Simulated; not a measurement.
**Simulated STM of Cu(331)**

Aim: Tersoff-Hamann images and vacuum spectra of Cu(331).

Calculated with an electronic-structure code; plane-wave DFT, PBE, built-in PAW, in the first sound run; inputs show where later runs differ.

Report form: the programs' logs are mostly left out.

## (1) Starting point

The cell holds 11 atoms: 11 Cu. Cell: a = 2.553 Å, b = 5.708 Å, c = 25.282 Å, α = 90.0°, β = 90.0°, γ = 102.9°. Vacuum lies along c.

## (2) Relaxation

The structure is relaxed first, because levels and dipoles at a surface follow the positions of the outer atoms.

input.yaml reads:

```yaml
crystal:
  lattice:
    - [2.55265548, 0.0, 0.0]
    - [-1.27632774, 5.56338364, 0.0]
    - [0.0, 0.0, 25.2819079927]
  atoms:
    - { symbol: Cu, position: [0.05263158, 0.10526316, 0.3362088021] }
    - { symbol: Cu, position: [0.73684211, 0.47368421, 0.3689670416] }
    - { symbol: Cu, position: [0.42105263, 0.84210526, 0.4017252812] }
    - { symbol: Cu, position: [0.10526316, 0.21052632, 0.4344835208] }
    - { symbol: Cu, position: [0.78947368, 0.57894737, 0.4672417604] }
    - { symbol: Cu, position: [0.47368421, 0.94736842, 0.5] }
    - { symbol: Cu, position: [0.15789474, 0.31578947, 0.5327582396] }
    - { symbol: Cu, position: [0.84210526, 0.68421053, 0.5655164792] }
    - { symbol: Cu, position: [0.52631579, 0.05263158, 0.5982747188] }
    - { symbol: Cu, position: [0.21052632, 0.42105263, 0.6310329584] }
    - { symbol: Cu, position: [0.89473684, 0.78947368, 0.6637911979] }
kpoints:
  mp_grid: { grid: [11, 5, 1] }
hamiltonian:
  xc: pbe
scf:
  occupations: { method: fermi_dirac, width: 0.1 }
  convergence: { dr2_threshold: 1.0e-08 }
efield:
  axis: 3
  dipole_correction: true
  ramp_position: 0.97
  ramp_width: 0.06
relax:
  f_tol: 0.015
  max_steps: 90
  constraints: [{ sites: [0, 1, 2] }]
output:
  write_potential: true
  write_density: true
  volumetric_format: npy
```

The run is started by

```sh
> dft run input.yaml --threads 4 --pin off --max-ram 6144MiB --backend cpu --events-out ev --progress --plain --runs-dir out
```

It took 1.8 min on 4 threads of Intel Xeon Platinum 8375C at 2.90GHz (Ice Lake), shared host; peak memory 1.7 GiB.

Step by step:

| step | energy less that of the first step (eV) | largest force component (eV/Å) |
| --- | --- | --- |
| 1 | 0.0000 | 0.3852 |
| 2 | -0.0174 | 0.2479 |
| 3 | -0.0305 | 0.0555 |
| 4 | -0.0313 | 0.0041 |

The atoms that moved most (Å):

| atom | dx | dy | dz | length |
| --- | --- | --- | --- | --- |
| Cu9 | 0.006 | 0.071 | 0.068 | 0.098 |
| Cu11 | 0.007 | 0.023 | -0.065 | 0.070 |
| Cu10 | 0.006 | 0.027 | 0.053 | 0.060 |
| Cu8 | 0.005 | 0.035 | 0.014 | 0.038 |
| Cu6 | 0.003 | 0.027 | 0.020 | 0.034 |
| Cu7 | 0.004 | 0.024 | 0.023 | 0.034 |
| Cu5 | 0.002 | 0.017 | 0.011 | 0.021 |
| Cu4 | 0.001 | 0.007 | -0.001 | 0.007 |

Numbers from this step:

| Item | Value |
| --- | --- |
| energy at zero smearing | -72874.1899 eV |
| work function, upper face | 4.442 eV |
| work function, lower face | 4.411 eV |
| dipole along the normal | -0.002438 e·Å |
| step between the vacuum levels | 0.03107 eV |

The relaxation took 4 steps and lowered the energy by 0.031 eV; the largest force on the free atoms ends at 0.0041 eV/Å.

The work function of the upper face is 4.44 eV.

## (3) Band densities for the images

This step: plane-wave DFT, PBE, built-in PAW; Tersoff-Hamann images.

In the Tersoff-Hamann model the current follows the density of the states between the Fermi level and the bias, at the tip's place. That density is a faint tail, so the mesh is dense, empty bands are added and converged tightly, and narrow windows give the spectrum.

input.yaml reads:

```yaml
crystal:
  lattice:
    - [2.55265548, 0.0, 0.0]
    - [-1.27632774, 5.56338364, 0.0]
    - [0.0, 0.0, 25.2819079927]
  atoms:
    - { symbol: Cu, position: [0.05263158, 0.10526316, 0.3362088021] }
    - { symbol: Cu, position: [0.736842105, 0.47368421, 0.3689670416] }
    - { symbol: Cu, position: [0.42105263, 0.84210526, 0.4017252812] }
    - { symbol: Cu, position: [0.1064506069, 0.2117974921, 0.4344273358] }
    - { symbol: Cu, position: [0.7918195835, 0.5819909583, 0.467695999] }
    - { symbol: Cu, position: [0.4774224742, 0.9522617665, 0.5007827676] }
    - { symbol: Cu, position: [0.161719236, 0.3201700215, 0.5336530998] }
    - { symbol: Cu, position: [0.8470347506, 0.6904315545, 0.5660795849] }
    - { symbol: Cu, position: [0.5349197332, 0.065305733, 0.6009783828] }
    - { symbol: Cu, position: [0.21530915, 0.4258474121, 0.6331445067] }
    - { symbol: Cu, position: [0.8994031144, 0.7935509246, 0.6612032933] }
kpoints:
  mp_grid: { grid: [24, 12, 1] }
hamiltonian:
  xc: pbe
scf:
  occupations: { method: fermi_dirac, width: 0.05 }
  convergence: { dr2_threshold: 1.0e-09 }
  n_extra_bands: 23
efield:
  axis: 3
  dipole_correction: true
  ramp_position: 0.97
  ramp_width: 0.06
output:
  band_densities:
    - { e_range: [-0.1, 0] }
    - { e_range: [-0.5, 0] }
    - { e_range: [-1.0, 0] }
    - { e_range: [0, 0.1] }
    - { e_range: [0, 0.5] }
    - { e_range: [0, 1.0] }
    - { e_range: [-2.0, -1.8] }
    - { e_range: [-1.8, -1.6] }
    - { e_range: [-1.6, -1.4] }
    - { e_range: [-1.4, -1.2] }
    - { e_range: [-1.2, -1.0] }
    - { e_range: [-1.0, -0.8] }
    - { e_range: [-0.8, -0.6] }
    - { e_range: [-0.6, -0.4] }
    - { e_range: [-0.4, -0.2] }
    - { e_range: [-0.2, 0.0] }
    - { e_range: [0.0, 0.2] }
    - { e_range: [0.2, 0.4] }
    - { e_range: [0.4, 0.6] }
    - { e_range: [0.6, 0.8] }
    - { e_range: [0.8, 1.0] }
    - { e_range: [1.0, 1.2] }
    - { e_range: [1.2, 1.4] }
    - { e_range: [1.4, 1.6] }
    - { e_range: [1.6, 1.8] }
    - { e_range: [1.8, 2.0] }
  band_residual_tolerance: 0.0001
  dos: { projected: true, e_range: [-5, 4] }
  write_potential: true
  write_density: true
  volumetric_format: npy
```

The job ended after 3.9 min (4 threads; peak memory 6.1 GiB; 16 min of CPU time).

Numbers from this step:

* energy at zero smearing: -72874.1528 eV
* work function, upper face: 4.404 eV
* work function, lower face: 4.372 eV
* dipole along the normal: -0.002562 e·Å
* decay constant at -0.1 V: 1.138 Å⁻¹
* decay constant at -0.5 V: 1.187 Å⁻¹
* decay constant at -1 V: 1.204 Å⁻¹
* decay constant at +0.1 V: 1.083 Å⁻¹
* decay constant at +0.5 V: 1.069 Å⁻¹
* decay constant at +1 V: 1.066 Å⁻¹
* step between the vacuum levels: 0.03264 eV

Tip height over the top atom over a1 and a2. Constant current at the density 1.255e-04 e/Å^3, sample bias +1 V.

Ten even steps from '0' (3.15 Å) to '9' (3.70 Å):
```
777766666666667777
888888888888888888
999999999999999999
999999999999999999
999999999999999999
999999999999999999
999999999999999999
888888888888888888
777777777777777777
666666666666666666
555555555555555555
333333333333333333
222222222222222222
000000000000000000
000000000000000000
000000000000000000
000000000000000000
222222222222222222
333333333333333333
555555555555555555
```
Columns: a1 from 0 to 0.944; rows upwards: a2 from 0 to 0.95.

Tip height over the top atom over a1 and a2. Constant current at the density 5.239e-06 e/Å^3, sample bias -0.1 V.

Ten even steps from '_' (3.21 Å) to '@' (3.67 Å):
```
************************************
####################################
%%%%%%%%%%%%%%%%%%%%%%%%%%%%%%%%%%%%
@@@@@@@@@@@@@@@@@@@@@@@@@@@@@@@@@@@@
@@@@@@@@@@@@@@@@@@@@@@@@@@@@@@@@@@@@
@@@@@@@@@@@@@@@@@@@@@@@@@@@@@@@@@@@@
@@@@@@@@@@@@@@@@@@@@@@@@@@@@@@@@@@@@
@@@@@@@@@@@@@@@@@@@@@@@@@@@@@@@@@@@@
%%%%%%%%%%%%%%%%%%%%%%%%%%%%%%%%%%%%
####################################
++++++++++++++++++++++++++++++++++++
====================================
::::::::::::::::::::::::::::::::::::
....................................
____________________________________
____________________________________
____________________________________
....................................
--------------::::::::::::----------
====================================
```
Columns: a1 from 0 to 0.944; rows upwards: a2 from 0 to 0.95.

Tip height over the top atom over a1 and a2. Constant current at the density 1.715e-05 e/Å^3, sample bias -0.5 V.

Ten even steps from '0' (3.21 Å) to '9' (3.68 Å):
```
777777777777777777
888888888888888888
999999999999999999
999999999999999999
999999999999999999
999999999999999999
999999999999999999
888888888888888888
777777777777777777
555555555555555555
444444444444444444
222222222222222222
111111111111111111
000000000000000000
000000000000000000
000000000000000000
111111111111111111
222222222222222222
444444444444444444
555555555555555555
```
Columns: a1 from 0 to 0.944; rows upwards: a2 from 0 to 0.95.

Tip height over the top atom over a1 and a2. Constant current at the density 3.414e-05 e/Å^3, sample bias -1 V.

Ten even steps from '_' (3.25 Å) to '@' (3.66 Å):
```
####################################
%%%%%%%%%%%%%%%%%%%%%%%%%%%%%%%%%%%%
@@@@@@@@@@@@@@@@@@@@@@@@@@@@@@@@@@@@
@@@@@@@@@@@@@@@@@@@@@@@@@@@@@@@@@@@@
@@@@@@@@@@@@@@@@@@@@@@@@@@@@@@@@@@@@
@@@@@@@@@@@@@@@@@@@@@@@@@@@@@@@@@@@@
%%%%%%%%%%%%%%%%%%%%%%%%%%%%%%%%%%%%
####################################
************************************
====================================
------------------------------------
::::........::::::::::::::::::::::::
____________________________________
____________________________________
____________________________________
____________________________________
....................................
------------------------------------
++++================================
************************************
```
Columns: a1 from 0 to 0.944; rows upwards: a2 from 0 to 0.95.

Density over a1 and a2. Constant height 3.5 Å over the top atom, sample bias -0.5 V.

Ten even steps from '_' (0.91 × 1e-5 e/Å³) to '@' (2.65 × 1e-5 e/Å³):
```
++++++++++++++++++++++++++++++++++++
####################################
%%%%%%%%%%%%%%%%%%%%%%%%%%%%%%%%%%%%
@@@@@@@@@@@@@@@@@@@@@@@@@@@@@@@@@@@@
@@@@@@@@@@@@@@@@@@@@@@@@@@@@@@@@@@@@
@@@@@@@@@@@@@@@@@@@@@@@@@@@@@@@@@@@@
%%%%%%%%%%%%%%%%%%%%%%%%%%%%%%%%%%%%
####################################
++++++++++++++++++++++++++++++++++++
====================================
::::::::::::::::::::::::::::::::::::
....................................
____________________________________
____________________________________
____________________________________
____________________________________
____________________________________
....................................
::::::::::::::::::::::::::::::::::::
====================================
```
Columns: a1 from 0 to 0.944; rows upwards: a2 from 0 to 0.95.

Table of local density of states 4 A over the top atom by energy, zero at the Fermi level; values in e/(Å³ eV):

| energy (eV) | mean over the cell | over Cu (atom 11) |
| --- | --- | --- |
| -1.90 | 7.0e-6 | 1.1e-5 |
| -1.70 | 8.6e-6 | 1.4e-5 |
| -1.50 | 5.4e-6 | 9.8e-6 |
| -1.30 | 9.6e-6 | 1.5e-5 |
| -1.10 | 1.2e-5 | 1.8e-5 |
| -0.90 | 1.0e-5 | 1.4e-5 |
| -0.70 | 7.9e-6 | 1.1e-5 |
| -0.50 | 1.0e-5 | 1.5e-5 |
| -0.30 | 1.2e-5 | 1.8e-5 |
| -0.10 | 1.1e-5 | 1.5e-5 |
| -0.05 | 1.7e-5 | 2.3e-5 |
| 0.05 | 5.1e-5 | 7.4e-5 |
| 0.10 | 6.0e-5 | 8.6e-5 |
| 0.30 | 4.4e-5 | 6.5e-5 |
| 0.50 | 5.3e-5 | 7.4e-5 |
| 0.70 | 3.8e-5 | 5.4e-5 |
| 0.90 | 2.3e-5 | 3.0e-5 |
| 1.10 | 6.6e-5 | 1.0e-4 |
| 1.30 | 7.3e-5 | 1.3e-4 |
| 1.50 | 6.9e-5 | 1.2e-4 |
| 1.70 | 2.1e-4 | 3.0e-4 |
| 1.90 | 1.8e-4 | 2.7e-4 |

States from -0.1 to 0 eV. Planar mean of the window's density against height over the top atom:

| height over the top atom (Å) | planar mean of the window's density (e/Å³) |
| --- | --- |
| 1.50 | 3.9e-4 |
| 1.75 | 2.4e-4 |
| 2.00 | 1.4e-4 |
| 2.25 | 8.3e-5 |
| 2.50 | 4.8e-5 |
| 2.75 | 2.8e-5 |
| 3.00 | 1.6e-5 |
| 3.25 | 9.2e-6 |
| 3.50 | 5.2e-6 |
| 3.75 | 3.0e-6 |
| 4.00 | 1.7e-6 |
| 4.25 | 9.5e-7 |
| 4.50 | 5.4e-7 |
| 4.75 | 3.0e-7 |
| 5.00 | 1.7e-7 |
| 5.25 | 9.6e-8 |
| 5.50 | 5.4e-8 |
| 5.75 | 3.1e-8 |
| 6.00 | 1.7e-8 |
| 6.25 | 9.9e-9 |
| 6.50 | 5.7e-9 |
| 6.75 | 3.3e-9 |
| 7.00 | 1.9e-9 |

Projected DOS per atom over height of the atomic layer and energy from the Fermi level. Layers: Cu Cu Cu Cu Cu Cu Cu Cu Cu Cu Cu from below.

Ten even steps from '_' (0.04 states/eV) to '@' (6.11 states/eV), each cell a mean:
```
______________________
______________________
______________________
______________________
______________________
______________________
______________________
______________________
______________________
______________________
______________________
______________________
______________________
@@##++**++++++**++##@@
%%##++++++++++++==####
****++========++++****
******++******++******
--==++====++++==++----
..--==----::----==--::
..::--==========--::..
__..::::::::::::::..__
____..............____
```
Columns: height of the atomic layer (Å) from 8.5 to 16.7 (not evenly spaced); rows upwards: energy from the Fermi level (eV) from -4.97 to 3.92.

Band density in the cb plane at fractional x = 0.106, with atoms of Cu within 0.2 Å of it.

Values in units of 1e-2 Å⁻³, 8 rows by 16 columns, each cell a mean:
```
0.0 0.0 0.2 0.2 0.2 0.2 0.3 0.3 0.2 0.2 0.2 0.3 0.1 0.0 0.0 0.0
0.0 0.0 0.1 0.2 0.3 0.2 0.2 0.2 0.3 0.2 0.2 0.4 0.1 0.0 0.0 0.0
0.0 0.0 0.1 0.2 0.2 0.2 0.2 0.1 0.4 0.1 0.1 0.2 0.1 0.0 0.0 0.0
0.0 0.0 0.1 0.2 0.1 0.1 0.2 0.1 0.1 0.1 0.3 0.2 0.1 0.0 0.0 0.0
0.0 0.0 0.1 0.2 0.1 0.1 0.1 0.4 0.3 0.1 1.2 0.2 0.0 0.0 0.0 0.0
0.0 0.1 0.2 0.1 0.2 1.2 0.2 1.6 1.3 0.2 0.3 0.2 0.0 0.0 0.0 0.0
0.0 0.1 0.9 0.7 0.2 2.6 0.3 0.2 0.2 0.2 0.2 0.1 0.0 0.0 0.0 0.0
0.0 0.1 0.7 0.7 0.1 0.2 0.3 0.3 0.2 0.3 0.2 0.1 0.0 0.0 0.0 0.0
```
Columns run along c (16.0 Å, from fractional 0.23 to 0.86 of the cell), rows up along b (5.7 Å). Atoms in or near the plane, at fractional coordinates: Cu at (0.34, 0.11), Cu at (0.43, 0.21), Cu at (0.53, 0.32).

Band density in the cb plane at fractional x = 0.106, with atoms of Cu within 0.2 Å of it.

Ten steps, logarithmic in the rise over the least value, from '0' (0.00 Å⁻³) to '9' (0.20 Å⁻³), each cell a mean:
```
00001233332333333333333333333333321000000000
00001123333343333333333333222344332100000000
00000112233344333333333333222465432100000000
00000112233333333333333443222354432100000000
00000112233333333333333443222333322100000000
00000112333333334433333333222333321000000000
00000122333332333433333332233433221000000000
00000122333332233333333322247643211000000000
00001123333322333333455322268743211000000000
00001223333223343333698532257643210000000000
00011233322224775323698533334433210000000000
00012344532226996322355333333332110000000000
00012357862125885333333333333322110000000000
00012348962223443333333333333322210000000000
00012345542223333333333333333333211000000000
```
Columns run along c (16.0 Å, from fractional 0.23 to 0.86 of the cell), rows up along b (5.7 Å). Atoms in or near the plane, at fractional coordinates: Cu at (0.34, 0.11), Cu at (0.43, 0.21), Cu at (0.53, 0.32).

Band density in the cb plane at fractional x = 0.106, with atoms of Cu within 0.2 Å of it.

Ten steps, logarithmic in the rise over the least value, from '0' (0.00 Å⁻³) to '9' (0.49 Å⁻³), each cell a mean:
```
00001233322222222233322222222233321000000000
00001122222333222233322222222344321100000000
00000112222343222222222332222465332100000000
00000011222333222222223443212354322100000000
00000012223222223332223443222233321100000000
00000012233322223332222332222233221000000000
00000112333322223332222222223332211000000000
00000112333322222222233221247633210000000000
00000122233222222222355322268743210000000000
00001122222222333223698532257643210000000000
00001233222224775323698532234332210000000000
00012344532126996322355322223322110000000000
00012357862125885322233222222222110000000000
00012348963123333222222222322222110000000000
00012345542222222223322222322222211000000000
```
Columns run along c (16.0 Å, from fractional 0.23 to 0.86 of the cell), rows up along b (5.7 Å). Atoms in or near the plane, at fractional coordinates: Cu at (0.34, 0.11), Cu at (0.43, 0.21), Cu at (0.53, 0.32).

By hand: a state at energy E under a flat barrier decays with κ = 0.512 √(barrier in eV) Å⁻¹. For the window at +0.1 V the mean barrier is 4.40 − (+0.05) = 4.35 eV, so κ = 1.07 Å⁻¹ for states at the zone centre; the fit gives 1.08 Å⁻¹. The two agree.

Over the biases and setpoints the corrugation runs from 0.41 to 0.58 Å.

(Part 1 of 2 ends here.)

[Logs are printed without paths, hosts, clocks, repeated set-up lines and the standing remarks that a program may print on its own settings, such as how far it seeks lower states.]

[Hosts, paths, dates, database ids (printed as entryN), source tags and the programs' standing remarks are cut or masked in the printed files.]
